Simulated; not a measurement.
# PbO2 monolayer (2H), mode at Γ of 102.2i cm⁻¹, pattern of space group no. 1: energy from the parent against largest atomic shift, fitted and tested on a withheld row

System: PbO2 monolayer (2H), mode at Γ of 102.2i cm⁻¹, pattern of space group no. 1, 1 Pb and 2 O in the cell. Cell as run: a = 3.273, b = 3.273, c = 28.700 Å, angles 90.0, 90.0, 120.0°, 3 atoms. From the study “What PbO2 monolayer (2H) distorts into”.

Method: DFT PBE, scalar-relativistic, plane waves, PAW. Settings shared by all rows: cutoff 420 eV. Each path keeps the symmetry of its pattern, so a lower phase may lie along a pattern not tried. In a sheet or slab the interpolated bending branch near Γ is rough, since the rotational sum rule isn't imposed. Spin-orbit coupling is left out, which can matter for the heavy elements here. A phonon run warned that its eigensolver left some bands unconverged in a pass. The starting cell was built on a prototype and not taken from a measurement.

The table, with one value held back:

```
largest atomic shift (Å)  energy from the parent (meV/atom)
                       0                               0.00
                    0.04                              -0.33
                    0.08                              -1.17
                    0.14                                  ?
                    0.22                              -0.54
                    0.32                              16.78
```

Fit the rows given and predict the energy from the parent at largest atomic shift = 0.14 Å.

**Law.** Measured from the parent, where it is zero, the energy is expanded in even powers of the amplitude, as for a mode whose two signs are alike. In symbols, E = c2 u² + c4 u⁴ + c6 u⁶, with energy from the parent in meV/atom.

**Fit.** Least squares on 4 rows gives c2 = -211.851, c4 = 4574.53 and c6 = -8841.82.

```
largest atomic shift (Å)  computed     fit  computed − fit
                    0.04     -0.33  -0.327          -0.003
                    0.08     -1.17  -1.171           0.001
                    0.22     -0.54  -0.540           0.000
                    0.32     16.78  16.780           0.000
```

The quadratic term is negative, so the parent is unstable along this mode; the fit's minimum lies at u = 0.158 Å, 2.58 meV/atom down.

**Prediction.** At largest atomic shift = 0.14 Å the law predicts -2.462 meV/atom. The computed value is -2.46 meV/atom, within one unit of its last digit of the prediction. The row lies between fitted rows, so this is an interpolation.

Measured cost of this study's runs, whether or not they are used above (PBE, PbO2, 3 atoms, cutoff 420 eV), all on 8 threads of Arm Neoverse V2, shared host:

| run | k-mesh | q-mesh | runs | wall time |
| --- | --- | --- | --- | --- |
| SCF | 6×6×1 | – | 1 | 0.67 s |
| cell relaxation | 6×6×1 | – | 1 | 5.8 s |
| cell relaxation | 15×15×1 | – | 1 | 15 s |
| cell relaxation | 18×18×1 | – | 3 | 14 s to 5 min each |
| DFPT phonons | 18×18×1 | – | 1 | 42 s |
| DFPT phonons | 18×18×1 | 6×6×1 | 1 | 9.2 min |
| SCF | 18×18×1 | – | 18 | 2.1 to 16 s each |
| cell relaxation | 9×9×1 | – | 1 | 1.8 s |
| DFPT phonons and Raman tensors | 9×9×1 | – | 1 | 3.1 min |
| cell relaxation | 8×8×1 | – | 1 | 19 s |
| DFPT phonons and Raman tensors | 8×8×1 | – | 1 | 3 min |

[Logs are printed without paths, hosts, clocks, repeated set-up lines and the standing remarks that a program may print on its own settings, such as how far it seeks lower states.]

[Hosts, paths, dates, database ids (printed as entryN), source tags and the programs' standing remarks are cut or masked in the printed files.]
